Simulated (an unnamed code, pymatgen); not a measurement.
## What does Mn4Pb look like in a diffractometer?

```cif
data_sample
_cell_length_a 3.89818
_cell_length_b 3.89818
_cell_length_c 9.80386
_cell_angle_alpha 90.0000
_cell_angle_beta 90.0000
_cell_angle_gamma 90.0000
_space_group_name_H-M_alt 'I4/mmm'
_space_group_IT_number 139
loop_
_space_group_symop_operation_xyz
  'x,y,z'
  '-x,-y,-z'
  '-y,x,z'
  'y,-x,-z'
  '-x,-y,z'
  'x,y,-z'
  'y,-x,z'
  '-y,x,-z'
  'x,-y,-z'
  '-x,y,z'
  '-y,-x,-z'
  'y,x,z'
  '-x,y,-z'
  'x,-y,z'
  'y,x,-z'
  '-y,-x,z'
  'x+1/2,y+1/2,z+1/2'
  '-x+1/2,-y+1/2,-z+1/2'
  '-y+1/2,x+1/2,z+1/2'
  'y+1/2,-x+1/2,-z+1/2'
  '-x+1/2,-y+1/2,z+1/2'
  'x+1/2,y+1/2,-z+1/2'
  'y+1/2,-x+1/2,z+1/2'
  '-y+1/2,x+1/2,-z+1/2'
  'x+1/2,-y+1/2,-z+1/2'
  '-x+1/2,y+1/2,z+1/2'
  '-y+1/2,-x+1/2,-z+1/2'
  'y+1/2,x+1/2,z+1/2'
  '-x+1/2,y+1/2,-z+1/2'
  'x+1/2,-y+1/2,z+1/2'
  'y+1/2,x+1/2,-z+1/2'
  '-y+1/2,-x+1/2,z+1/2'
loop_
_atom_site_label
_atom_site_type_symbol
_atom_site_fract_x
_atom_site_fract_y
_atom_site_fract_z
_atom_site_occupancy
  Pb1 Pb 0.000000 0.000000 0.000000 1
  Mn1 Mn 0.500000 0.000000 0.250000 1
  Mn2 Mn 0.000000 0.000000 0.38187 1
```

A made-up structure: cell and coordinates come from a PBE relaxation of a made-up starting structure.

Predict the lines for Cu Kα1 X-rays, λ = 1.54056 Å, 10° to 75° (all lines), with isotropic B of 0.82 Å² (Pb) and 1.71 Å² (Mn).

```tsv
2θ (°)	d (Å)	I	hkl
18.082	4.9019	14.1	002
24.555	3.6223	42.4	101
32.455	2.7564	30.0	110
35.827	2.5043	80.1	103
36.634	2.4510	10.9	004
37.398	2.4026	100.0	112
46.557	1.9491	42.4	200
49.738	1.8316	0.0	114
50.339	1.8112	5.2	202
52.175	1.7517	29.5	105
53.331	1.7164	11.7	211
56.252	1.6340	0.5	006
60.104	1.5381	31.0	213
60.653	1.5255	9.3	204
66.462	1.4056	12.1	116
67.959	1.3782	11.2	220
70.981	1.3268	2.1	222
71.522	1.3181	3.5	107
72.489	1.3028	19.1	215
73.451	1.2881	2.4	301
```

The strongest lines are 112 at 37.40°, 103 at 35.83° and 101 at 24.55°. Calculated with pymatgen: kinematic powder X-ray diffraction, neutral independent atoms without anomalous dispersion, Lorentz-polarisation factor of an unpolarised beam without monochromator.

Intensity goes as |F|² × multiplicity × Lorentz-polarisation factor, with F = Σ f exp(−B s²) × Σ exp 2πi(hx + ky + lz) over the elements, s = sin θ/λ (f in electrons):

| hkl | s (Å⁻¹) | Pb: f·T × phase sum | Mn: f·T × phase sum | abs F | m | LP | I |
| --- | --- | --- | --- | --- | --- | --- | --- |
| 112 | 0.208 | 66.50 × (2.00) | 17.41 × (4.35) | 208.6 | 8 | 16.8 | 100.0 |
| 103 | 0.200 | 67.36 × (2.00) | 17.78 × (2.44) | 178.1 | 8 | 18.4 | 80.1 |
| 202 | 0.276 | 59.62 × (2.00) | 14.48 × (-3.65) | 66.3 | 8 | 8.6 | 5.2 |

For 112, |F| is 77 % of what all atoms in phase would give; for 202 it is 28 %.

Predict the lines for neutrons of λ = 2.41 Å, 0° to 90° (lines of intensity 0.5 or more), with isotropic B of 0.99 Å² (Pb) and 1.26 Å² (Mn).

```csv
2θ (°),d (Å),I,hkl
28.461,4.9019,53.8,002
38.860,3.6223,100.0,101
51.846,2.7564,11.8,110
57.523,2.5043,5.4,103
58.897,2.4510,4.6,004
76.375,1.9491,2.0,200
82.279,1.8316,74.2,114
83.413,1.8112,33.0,202
86.931,1.7517,1.3,105
89.184,1.7164,51.5,211
```

The strongest lines are 101 at 38.86°, 114 at 82.28° and 002 at 28.46°. These are simulated lines (pymatgen; kinematic powder neutron diffraction, constant wavelength, bound coherent scattering lengths of natural elements, Lorentz factor 1/(sin² θ cos θ), nuclear scattering alone).

Scattering powers: Pb Z = 82, b = 9.405 fm and Mn Z = 25, b = -3.73 fm. Mn scatters neutrons with a negative length.

Among the lines of one family that both lists hold, without thermal factors and against the in-phase sum, |F| of 114 gains most on going from X-rays to neutrons (I = 0.0 with X-rays, 74.2 with neutrons) and that of 200 loses most (42.4 and 2.0); the two scales and wavelengths differ, so compare d, not 2θ.

Wall times of the underlying runs (Mn4Pb), all on 4 threads of Intel Xeon 6975P-C (Granite Rapids), shared host:

| program | run | level | atoms | k-mesh | cutoff | wall time |
| --- | --- | --- | --- | --- | --- | --- |
| pymatgen | X-ray powder pattern | – | – | – | – | 1.1 s |
| pymatgen | neutron powder pattern | – | – | – | – | 1 s |
| unnamed code | cell relaxation | PBE, spin-polarised | 5 | 9×9×9 | 420 eV | 60 s |

[Logs are printed without paths, hosts, clocks, repeated set-up lines and the standing remarks that a program may print on its own settings, such as how far it seeks lower states.]

[A formula made up here can match a known compound.]
